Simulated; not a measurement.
# Ionisation potential and electron affinity of MgI2/MgI2 (1T bilayer)

Aim: where the band edges of MgI2/MgI2 (1T bilayer) lie below the vacuum, level by level.

Main program and level: unnamed code; density functionals and G0W0, plane waves, PAW, Coulomb interaction cut off across the vacuum.

## Step 1: Starting point

The cell holds 6 atoms: 2 Mg and 4 I. Its edges and angles: a = 4.127 Å, b = 4.127 Å, c = 44.900 Å, α = 90.0°, β = 90.0°, γ = 120.0°. It derives from I2Mg1. Regions: layer 1 (MgI2), 3 atoms (1 Mg and 2 I); layer 2 (MgI2), 3 atoms (1 Mg and 2 I). Vacuum lies along c.

The structure was relaxed with PBE-D3(BJ). In the band run's own cell and settings the largest force is 0.09 eV/Å. The runs that relaxed it are not among those shown. Spin-orbit coupling is left out unless a step names it. The default PAW set here is soft_2. Its files were made with PBE. The Coulomb interaction is cut off across the vacuum.

## Step 2: PBE, 6×6×1 mesh

Levels along a band path, at the cheap level, show where the edges lie and whether the meshes to come will hold them.

This step: DFT, PBE, plane waves, PAW.

The input, input.yaml:

```yaml
crystal:
  lattice:
    - [4.1273425794, 0.0, 0.0]
    - [-2.0636712897, 3.5743835239, 0.0]
    - [0.0, 0.0, 44.9]
  atoms:
    - { symbol: Mg, position: [0.0, 0.0, 0.4164287295] }
    - { symbol: I, position: [0.3333333333, 0.6666666667, 0.4538628034] }
    - { symbol: I, position: [0.6666666667, 0.3333333333, 0.3789632776] }
    - { symbol: Mg, position: [0.0, 0.0, 0.5835712705] }
    - { symbol: I, position: [0.6666666667, 0.3333333333, 0.6210367224] }
    - { symbol: I, position: [0.3333333333, 0.6666666667, 0.5461371966] }
  periodic: [true, true, false]
kpoints:
  mp_grid: { grid: [6, 6, 1] }
  band_path:
    path:
      - [0, 0, 0]
      - [0.5, 0, 0]
      - [0.3333333333333, 0.3333333333333, 0]
      - [0, 0, 0]
    npoints: 10
hamiltonian:
  xc: pbe
scf:
  occupations: { method: fermi_dirac, width: 0.02 }
  n_extra_bands: 6
output:
  eigenvalues: true
  forces: true
  stress: true
  write_density: true
  write_potential: true
  elf: true
  volumetric_format: npy
```

Command:

```
$ dft run input.yaml --threads 4 --pin off --max-ram 17510MiB --backend cpu --events-out ev --progress --plain --runs-dir out
```

Numbers of over 12 decimals in the logs are rounded to 6 here.

Output:

```text
scf.n_extra_bands = 6 over 44 filled bands (N_el = 88.0): the run solves 50 bands
Engine: dft, aarch64-unknown-linux-gnu
Pseudopotentials: kind: paw
Pseudopotential: Mg, paw, valence charge 10, recommended cutoff 420 eV (normal), Mg.paw
Pseudopotential: I, paw, valence charge 17, recommended cutoff 420 eV (normal), I.paw
Functional definition: PBE
  parameter kappa = 0.804
  parameter beta = 0.066725
  exchange = pbe_x(kappa = kappa, mu = beta*pi^2/3)
  correlation = pbe_c(beta = beta)
Crystal: 6 atoms, lattice volume = 662.396 Å³
Basis set: ecut = 420 eV, 12787 PW (Γ), exchange–correlation on 60×60×640 points (8 copies of the dense FFT grid, shifted against one another)
Bands: 50, of which v1, the nominal top of the filled ones, is band 44 counted from 1 (43 counted from 0)
Symmetry: 12 space group operations
Space group: P-6m2 (ITA 187), of the structure as read, at distance tolerance 8.7e-5 Å
k-points: 7 of 36 (time reversal used)
Non-local potential: Mg, projectors of the file, l = 0: 3, l = 1: 2, l = 2: 1
Non-local potential: I, projectors of the file, l = 0: 2, l = 1: 2, l = 2: 2, l = 3: 2
PAW form: soft (Blöchl's): semilocal exchange-correlation on the pseudo side does not see the compensation charge
PAW one-centre angular grid: Mg, 110 points (default); XC on 64 Gauss nodes
PAW one-centre angular grid: I, 590 points (default); XC on 64 Gauss nodes
Initial density: superposition of atomic densities (neutral atoms: chi_scale 0, normalization atom), corrected by the library's trained network
Initial wavefunctions: pseudopotential atomic-orbital guess
Functional: x = pbe(κ = 0.804, μ = 0.219515), c = pbe(β = 0.066725)
SCF iter   1: F=—  HF=-33905.584336 eV  |F-HF|=—  |Δ(HF+E_count)|=         —  Δρ=5.52e-4  dr2=5.57e-3  ethr=1.77e-3  ⟨swp⟩=22.7  Hψ=2417  notcnv=0
preconditioner: auto → Resta (q_TF=auto, 1.949 Å⁻¹)  ε∞=1.7  [insulator: Δε(μ)=3.506 eV  Ē_g=9.447 eV  σ=0.020 eV  W_gap=1.00  n_scr=104 (ndim 8)  ℏωp=8.2 eV  f_vac=0.684  D(μ)=0.00/eV (n_scr^D=0)  ε∞_Penn≈1.7  vacuum switching on, ρ_ref=6.5e-3 e/Å³]
SCF iter   2: F=—  HF=-33905.580813 eV  |F-HF|=—  |Δ(HF+E_count)|=   3.52e-3  Δρ=2.73e-4  dr2=6.30e-4  ethr=6.33e-6  ⟨swp⟩=4.6  Hψ=926  notcnv=0  defer=11
SCF iter   3: F=—  HF=-33905.581035 eV  |F-HF|=—  |Δ(HF+E_count)|=   2.22e-4  Δρ=1.23e-4  dr2=1.38e-4  ethr=7.16e-7  ⟨swp⟩=3.7  Hψ=653  notcnv=0  defer=11
SCF iter   4: F=—  HF=-33905.581189 eV  |F-HF|=—  |Δ(HF+E_count)|=   1.54e-4  Δρ=4.36e-5  dr2=5.06e-5  ethr=1.57e-7  ⟨swp⟩=3.3  Hψ=568  notcnv=0  defer=11
SCF iter   5: F=—  HF=-33905.581255 eV  |F-HF|=—  |Δ(HF+E_count)|=   6.66e-5  Δρ=1.65e-5  dr2=1.95e-6  ethr=5.75e-8  ⟨swp⟩=2.7  Hψ=469  notcnv=0  defer=11
SCF iter   6: F=-33905.581259 eV  HF=-33905.581259 eV  |F-HF|=5.21e-7  |Δ(HF+E_count)|=   3.53e-6  Δρ=2.90e-6  dr2=5.47e-8  ethr=1.14e-10  ⟨swp⟩=25.7  Hψ=3557  notcnv=0
SCF 1 converged in 6 iterations: F = -33905.581259 eV  dr2 = 5.47e-8
[...]
NSCF: frozen V_eff on 31 k-points
WARN: The input density's exchange-correlation potential varies sharply where the density is thin. Do not read a vacuum level from v_tot or v_xc, or from such a field of the output density. On a cell that repeats whose density bears no net charge and no dipole along the vacuum's axis use v_es (v_loc + v_h of the components); under efield.dipole_correction with no amplitude use v_es + v_field, which holds any external [...]
SCF converged after 6 iterations
Free energy (F): -33905.581259 eV
Harris-Foulkes:  -33905.581259 eV  (|F-HF|=5.21e-7)
Internal energy: -33905.581259 eV  (E = F + TS)
E sigma→0 (E₀):  -33905.581259 eV
Fermi energy:    -4.566605 eV
--- Per-component energies (eV) ---
  E_band       = -3232.249216
  E_kinetic    = 907.985131
  E_local      = -323167.064668  (includes V_loc(G=0)·N_el)
  E_nonlocal   = -171.195210
  E_hartree    = 160757.560636
  E_xc         = -570.462049
  E_vxc        = -589.522076  (∫ρ·V_xc dr)
  E_paw        = -19852.630815  (= ΣΔE_a)
  E_vpaw       = -1727.578134  (= ΣTr[D̂ρ^β])
  E_aug_tail   = -0.000071  (compensation charges beyond the density's cutoff)
  E_ewald      = 148190.225786
  E_smearing   = -0.000000  (= −TS)
  E_closure    = -0.000000  (closes the sum)
  Σ components = -33905.581259   (vs F -33905.581259, Δ=0.00e0)
--- Forces (eV/Å), atoms counted from 1 ---
  atom   1  Mg     0.00000000     0.00000000    -0.01789231
  atom   2  I      0.00000000     0.00000000     0.01398031
  atom   3  I     -0.00000000    -0.00000000    -0.09281540
  atom   4  Mg    -0.00000000     0.00000000     0.01789231
  atom   5  I     -0.00000000    -0.00000000     0.09281540
  atom   6  I     -0.00000000     0.00000000    -0.01398031
  max |Σ_I F_I| component: 2.43e-17 eV/Å
--- 2D stress c σ (N/m, compression-positive) ---
        1.824803       0.000000       0.000000
        0.000000       1.824803       0.000000
        0.000000       0.000000       0.000000
  P = ½ c Tr σ = 1.8248 N/m
--- Band table (eV; the first three rows and the last of 7) ---
  k-point 0: bands = [... 40 lower, -6.3600, -6.3600, -6.3265, -6.3265, -2.3752, -1.9879 (-1.9879°), -1.4325 (-1.4325°), -1.3437 (-1.3437°), ... 2 higher]
  k-point 1: bands = [... 40 lower, -6.8980, -6.7168, -6.4573, -6.4191, -1.6746, -1.4574 (-1.4574°), -0.8951 (-0.8951°), -0.7010 (-0.7011°), ... 2 higher]
  k-point 2: bands = [... 40 lower, -7.1577, -6.7701, -6.7163, -6.6735, -2.3228, -2.1833, -1.0221, -0.6789 (-0.6789°), ... 2 higher]
  k-point 6: bands = [... 40 lower, -7.4390, -7.1954, -7.1440, -6.9081, -2.0621, -1.7986, -0.3062, -0.1533, ... 2 higher]
  ° read free of the cell's end (the report's vacuum.weakly_bound_levels)
```

The job ended after 22 s (4 threads of Arm Neoverse V1, shared host; peak memory 1.5 GiB; 84 s of CPU time).

In the SCF lines HF is the Harris–Foulkes energy and dr2 the Hartree energy of the density residual, in eV; the loop may stop once dr2 is under the threshold and the program's other checks hold. Hψ counts applications of the Hamiltonian.

Numbers from this step:

| Item | Value |
| --- | --- |
| filled bands | 44 |
| gap | 3.524 eV |
| valence top at | Γ |
| conduction bottom at | M |
| least direct gap | 3.951 eV |
| cell height | 44.90 Å |
| thickness between outer atoms | 10.87 Å |
| ionisation potential (top face) | 6.327 eV |
| electron affinity (top face) | 2.803 eV |

The gap is indirect, with the least direct gap 0.43 eV higher.

Planar mean of the electrostatic potential energy against height above the sheet's middle:

```csv
height above the sheet's middle (Å),planar mean of the electrostatic potential energy (eV)
-9.5,-2.1e-4
-9.0,-0.00121
-8.5,-0.00582
-8.0,-0.0259
-7.5,-0.119
-7.0,-0.526
-6.5,-2.40
-6.0,-6.23
-5.5,-6.40
-5.0,-7.67
-4.5,-7.11
-4.0,-9.87
-3.5,-9.88
-3.0,-7.19
-2.5,-7.69
-2.0,-6.43
-1.5,-6.22
-1.0,-2.37
-0.5,-0.588
0.0,-0.270
0.5,-0.588
1.0,-2.37
1.5,-6.22
2.0,-6.43
2.5,-7.69
3.0,-7.19
3.5,-9.88
4.0,-9.87
4.5,-7.11
5.0,-7.67
5.5,-6.40
6.0,-6.23
6.5,-2.40
7.0,-0.526
7.5,-0.119
8.0,-0.0259
8.5,-0.00582
9.0,-0.00121
9.5,-2.1e-4
```

## Step 3: HSE06, 3×3×1 mesh

HSE06 mixes in a quarter of exact exchange at short range. Exchange couples all pairs of k points, which makes a full band path dear, so levels are read on the mesh and at chosen points.

This step: DFT, HSE06, plane waves, PAW.

Edit input.yaml of step 2 so:

```diff
@@ -14,14 +14,10 @@
 kpoints:
-  mp_grid: { grid: [6, 6, 1] }
+  mp_grid: { grid: [3, 3, 1] }
   band_path:
-    path:
-      - [0, 0, 0]
-      - [0.5, 0, 0]
-      - [0.3333333333333, 0.3333333333333, 0]
-      - [0, 0, 0]
-    npoints: 10
+    path: [[0.0, 0.0, 0.0], [0.5, 0.0, 0.0], [0.3333333333, 0.3333333333, 0.0]]
+    npoints: 1
 hamiltonian:
-  xc: pbe
+  xc: hse06
 scf:
-  occupations: { method: fermi_dirac, width: 0.02 }
+  occupations: { method: fixed }
   n_extra_bands: 6
@@ -29,7 +25 @@
   eigenvalues: true
-  forces: true
-  stress: true
-  write_density: true
-  write_potential: true
-  elf: true
-  volumetric_format: npy
```

Output:

```text
[...]
davidson cushion auto → on  (no smearing: the cushion is to keep the highest requested band from converging to the state above it; pin scf.eigensolver.cushion to override)
Crystal: 6 atoms, lattice volume = 662.396 Å³
Basis set: ecut = 420 eV, 12787 PW (Γ)
Bands: 50, of which v1, the nominal top of the filled ones, is band 44 counted from 1 (43 counted from 0)
[... 1 set-up line left out ...]
[...]
k-points: 3 of 9 (time reversal used)
[...]
SCF iter   1: F=—  HF=-33905.287961 eV  |F-HF|=—  |Δ(HF+E_count)|=         —  Δρ=4.92e-4  dr2=3.91e-3  ethr=1.77e-3  ⟨swp⟩=12.7  Hψ=690  notcnv=0
[...]
SCF iter   3: F=-33905.290789 eV  HF=-33905.290936 eV  |F-HF|=1.47e-4  |Δ(HF+E_count)|=   8.87e-5  Δρ=1.83e-4  dr2=6.20e-4  ethr=2.58e-6  ⟨swp⟩=5.3  Hψ=412  notcnv=0
SCF 1 stopped early in 3 iterations: F = -33905.290789 eV  dr2 = 6.20e-4
[...]
SCF 3 converged in 3 iterations: F = -33925.138923 eV  dr2 = 1.79e-8
hybrid outer 2: dexx = +5.405e-7 eV, tail = 8.45e-8 eV, Δε = 3.69e-3 eV (about 2.20e-4 eV left of the loop's levels)
NSCF: frozen V_eff on 3 k-points
hybrid SCF converged: 2 outer / 11 inner (+3 warm-up), last move |dexx| = 5.40e-7 eV, tail = 8.45e-8 eV
Stability not checked: this state was not tested for a lower state beside it, because the functional holds exact exchange (a hybrid, or Hartree-Fock), whose exchange loop this test does not read (fock_operator; see scf.lower_state_search)
Free energy (F): -33925.138923 eV
Frozen-core exchange: fock
[...]
Internal energy: -33925.138923 eV  (E = F + TS)
E sigma→0 (E₀):  -33925.138923 eV
Fermi energy:    -6.980810 eV
[...]
--- Band table (eV) ---
  k-point 0: bands = [... 40 lower, -7.0169, -7.0169, -6.9808, -6.9808, -1.9952, -1.5903, -1.0829, -0.9851, ... 2 higher]
  k-point 1: bands = [... 40 lower, -7.8581, -7.4422, -7.3951, -7.3496, -1.9955, -1.8432, -0.7156, -0.3541, ... 2 higher]
  k-point 2: bands = [... 40 lower, -8.1601, -7.8990, -7.8463, -7.5888, -1.7303, -1.4357, 0.0184, 0.2044, ... 2 higher]
  the weakly bound empty levels are not read free of the cell's end (exact_exchange)
```

It took 2 min on 4 threads; peak memory 5.2 GiB.

Numbers from this step:

- gap: 4.476 eV
- valence top at: Γ
- conduction bottom at: M
- least direct gap: 4.984 eV
- cell height: 44.90 Å
- thickness between outer atoms: 10.87 Å
- ionisation potential (top face): 6.981 eV
- electron affinity (top face): 2.505 eV
- exact-exchange fraction: 0.25

The gap stands +0.95 eV against PBE.

## Step 4: G0W0@PBE, 438 bands, 3×3×1 mesh

G0W0 replaces the xc potential by the self-energy, built once from these orbitals. Only a window of levels is corrected, while the sums run over the empty bands that the input names.

This step: G0W0 on PBE, plane waves, PAW.

Edit input.yaml of step 3 so:

```diff
@@ -15,11 +15,11 @@
   mp_grid: { grid: [3, 3, 1] }
-  band_path:
-    path: [[0.0, 0.0, 0.0], [0.5, 0.0, 0.0], [0.3333333333, 0.3333333333, 0.0]]
-    npoints: 1
 hamiltonian:
-  xc: hse06
+  xc: pbe
 scf:
   occupations: { method: fixed }
-  n_extra_bands: 6
-output:
-  eigenvalues: true
+gw:
+  n_empty_bands: 394
+  ecut_chi: 41
+  qp_bands: [v2, c2]
+  qp_kpoints: band_edges
+  screening: { model: contour_deformation }
```

Output:

```text
[...]
Crystal: 6 atoms, lattice volume = 662.396 Å³
Basis set: ecut = 420 eV, 12787 PW (Γ)
Bands: 53, of which v1, the nominal top of the filled ones, is band 44 counted from 1 (43 counted from 0)
[... 1 set-up line left out ...]
[...]
k-points: 3 of 9 (time reversal used)
[...]
1    45     -2.3105    -6.2779    -3.2461   -10.4130  0.8087    -1.4105    -1.4215  root
     1    46     -2.1704    -6.3845    -3.3098   -10.6313  0.8065    -1.2207    -1.2334  root
     2    43     -7.1123   -17.0108     2.1263   -13.9895  0.7869    -8.0211    -8.0073  root
     2    44     -6.8760   -17.1686     2.0653   -14.3125  0.7906    -7.6768    -7.6669  root
     2    45     -2.0513    -6.6012    -3.1486   -10.6491  0.8090    -1.1408    -1.1520  root
     2    46     -1.7867    -7.1485    -3.2314   -11.3956  0.8046    -0.7556    -0.7710  root
[key lines of the parts left out:]
SCF converged after 7 iterations
Free energy (F): -33905.293042 eV
Fermi energy:    -6.294166 eV
```

Elapsed: 2.2 min, on 4 threads; peak memory 4.4 GiB; 8.3 min of CPU time.

This step gave:

```yaml
bands_summed: 438
plane_waves_in_the_screening_matrix: 383
g0w0_gap_on_the_mesh: 5.509 eV
k_of_the_valence_top: 0, 0, 0
k_of_the_conduction_bottom: 0, 0, 0
starting_gap_on_the_mesh: 3.938 eV
least_direct_g0w0_gap_on_the_computed_points: 5.509 eV
```

The gap on the mesh goes from 3.94 eV to 5.51 eV, a correction of +1.57 eV. Between the two edge states, bare exchange in place of the xc potential would open the gap by 6.86 eV, and correlation takes back 5.29 eV. The start differs from the 3.52 eV found before because this mesh misses an edge.

## Step 5: G0W0@PBE, 1020 bands, 3×3×1 mesh

Another rung: the empty bands reach about as high as the screening cutoff, so the two stay in balance.

Edit input.yaml of step 4 so:

```diff
@@ -19,5 +19,6 @@
   occupations: { method: fixed }
+  convergence: { dr2_threshold: 1.0e-10 }
 gw:
-  n_empty_bands: 394
-  ecut_chi: 41
+  n_empty_bands: 976
+  ecut_chi: 75.0
   qp_bands: [v2, c2]
```

Output:

```text
[...]
Crystal: 6 atoms, lattice volume = 662.396 Å³
Basis set: ecut = 420 eV, 12787 PW (Γ)
Bands: 53, of which v1, the nominal top of the filled ones, is band 44 counted from 1 (43 counted from 0)
[... 1 set-up line left out ...]
[...]
k-points: 3 of 9 (time reversal used)
[...]
1    45     -2.3107    -6.2779    -3.4316   -10.4130  0.8074    -1.6005    -1.6071  root
     1    46     -2.1706    -6.3845    -3.5017   -10.6313  0.8051    -1.4178    -1.4255  root
     2    43     -7.1125   -17.0109     1.8322   -13.9895  0.7817    -8.3267    -8.3016  root
     2    44     -6.8762   -17.1687     1.7578   -14.3125  0.7851    -7.9941    -7.9745  root
     2    45     -2.0515    -6.6012    -3.3508   -10.6491  0.8072    -1.3478    -1.3543  root
     2    46     -1.7869    -7.1485    -3.4558   -11.3956  0.8025    -0.9866    -0.9955  root
[key lines of the parts left out:]
SCF converged after 10 iterations
Free energy (F): -33905.293042 eV
Fermi energy:    -6.294357 eV
```

Elapsed: 13 min, on 4 threads; peak memory 13 GiB.

Numbers from this step:

```
bands summed                                 : 1020
plane waves in the screening matrix          : 933
G0W0 gap on the mesh                         : 5.709 eV
k of the valence top                         : 0, 0, 0
k of the conduction bottom                   : 0, 0, 0
starting gap on the mesh                     : 3.938 eV
least direct G0W0 gap on the computed points : 5.709 eV
```

Against the run with 3×3×1 mesh, 394 empty bands, screening to 41 eV, the gap moves by +0.20 eV.

## Step 6: Edges on one scale

Energies in eV below the vacuum level of the top face. Times are wall times on 4 threads of Arm Neoverse V1, shared host, good to a factor of about two.

```csv
level,mesh,ionisation potential,electron affinity,difference,time
PBE,6×6×1,6.33,2.80,3.52,22 s
HSE06,3×3×1,6.98,2.51,4.48,2 min
"G0W0@PBE, 438 bands",3×3×1,7.07,1.56,5.51,2.2 min
"G0W0@PBE, 1020 bands",3×3×1,7.42,1.71,5.71,13 min
```

## Step 7: Results

* PBE: IP 6.33 eV, EA 2.80 eV
* HSE06: IP 6.98 eV, EA 2.51 eV
* G0W0@PBE, 1020 bands (short of the band limit): IP 7.42 eV, EA 1.71 eV
* estimated G0W0 limit: IP 7.67 eV, EA 1.81 eV
* known limits: not at the basis limit; coarse mesh for a sheet; no spin-orbit coupling

**Reading.** From 438 to 1020 bands the ionisation potential grows by +0.34 eV while the gap changes by +0.20 eV. A line in one over the bands estimates limits of 7.67 eV and 1.81 eV. The 3×3×1 mesh misses a band edge: over a band path and the mesh of a run apart the PBE gap is 3.52 eV, so the G0W0 gap over the zone may lie about 0.41 eV below its value on the mesh. Absolute G0W0 levels, the valence edge above all, usually converge more slowly with bands than the gap, and all values hold for this one mesh. The mesh in the plane is coarse for a sheet; gap and any exciton binding can still move on denser ones. The many-body steps are scalar-relativistic: spin-orbit coupling is not in them.

[Paths, hosts, dates, memory and timing lines, banners, echoed tables and standing remarks are left out of the program output.]

[Logs are printed without paths, hosts, clocks, repeated set-up lines and the standing remarks that a program may print on its own settings, such as how far it seeks lower states.]

[Runs of the session that timed out or met a known fault of the program may be left out.]

[Cells called generated may have been cut or substituted from an entry of the Crystallography Open Database or the Materials Project.]

[Hosts, paths, dates, database ids (printed as entryN), source tags and the programs' standing remarks are cut or masked in the printed files.]
